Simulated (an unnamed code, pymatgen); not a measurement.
# Be5Ga3, a series: the Be site 3 moved along a free direction

Space group Cmmm (no. 65), a = 7.1344 Å, b = 7.2853 Å, c = 3.6125 Å.

```
site  atom       x       y    z
  4j    Ga     1/2  0.2716  1/2
  2b    Ga     1/2       0    0
  4h    Be  0.7548       0  1/2
  4e    Be     1/4     3/4    0
  2a    Be       0       0    0
```

A made-up structure: cell and coordinates come from a PBE relaxation of a made-up starting structure.

Calculated pattern (pymatgen): kinematic powder X-ray diffraction, neutral independent atoms without anomalous dispersion, Lorentz-polarisation factor of an unpolarised beam without monochromator, isotropic B of 0.6 Å² (Ga) and 1.12 Å² (Be).

Radiation: X-rays of λ = 0.7749 Å; lines of intensity 0.1 or more. Sites are counted in the order of the table. The series: the Be site 3 moved along a free direction, symmetry kept. The site goes to (0.7593, 0.0000, 0.5000); (0.7731, 0.0000, 0.5000) at the smallest and largest shift.

Line positions don't change along the series; relative intensities do.

```
2θ (°)  hkl  shift (Å) = 0  0.0327  0.0655  0.1309
  8.72  110           17.2    16.9    16.5    15.9
 12.21  020            7.1     7.1     7.1     7.1
 12.31  001            8.2     8.2     8.2     8.2
 12.47  200           71.6    71.7    71.8    72.3
 15.11  111           33.8    34.1    34.4    35.0
 17.38  021           59.3    59.4    59.4    59.6
 17.49  220            5.8     5.8     5.8     5.7
 17.56  201            6.8     6.8     6.8     6.9
 19.41  130           17.7    17.6    17.6    17.4
 19.74  310            2.6     2.7     2.8     3.0
 21.45  221          100.0   100.0   100.0   100.0
 23.05  131            0.1     0.1     0.2     0.2
 23.33  311            9.9     9.7     9.5     9.1
 24.57  040           14.4    14.4    14.5    14.5
 24.77  002           16.8    16.8    16.8    16.9
 25.09  400           16.1    16.1    16.1    15.9
 26.31  112            2.1     2.0     2.0     2.0
 26.36  330            7.2     7.3     7.5     7.7
 27.57  041            0.9     0.9     0.9     0.9
 27.64  240           12.9    12.9    12.9    13.0
 27.71  022            1.5     1.5     1.5     1.5
 27.82  202           15.7    15.7    15.7    15.8
 27.99  420            1.4     1.5     1.5     1.5
 28.04  401            1.7     1.7     1.7     1.6
```

Among lines that reach an intensity of 2 and stay in both lists, at shift (Å) = 0.1309 310 rises most in proportion (2.6 to 3.0) and 311 falls most (9.9 to 9.1). Each list is scaled to its own strongest line, so a change of that line moves all others; ratios of lines are what counts.

Wall times in the study that this comes from, which may hold more runs than are used here (Be5Ga3), all on 4 threads of Intel Xeon at 2.60GHz (Ice Lake), shared host:

| program | run | level | atoms | k-mesh | cutoff | runs | wall time |
| --- | --- | --- | --- | --- | --- | --- | --- |
| pymatgen | X-ray powder pattern | – | – | – | – | 4 | 1.2 to 1.3 s each |
| unnamed code | cell relaxation | PBE | 8 | 6×6×7 | 420 eV | 1 | 19 s |

[Logs are printed without paths, hosts, clocks, repeated set-up lines and the standing remarks that a program may print on its own settings, such as how far it seeks lower states.]

[A formula made up here can match a known compound.]
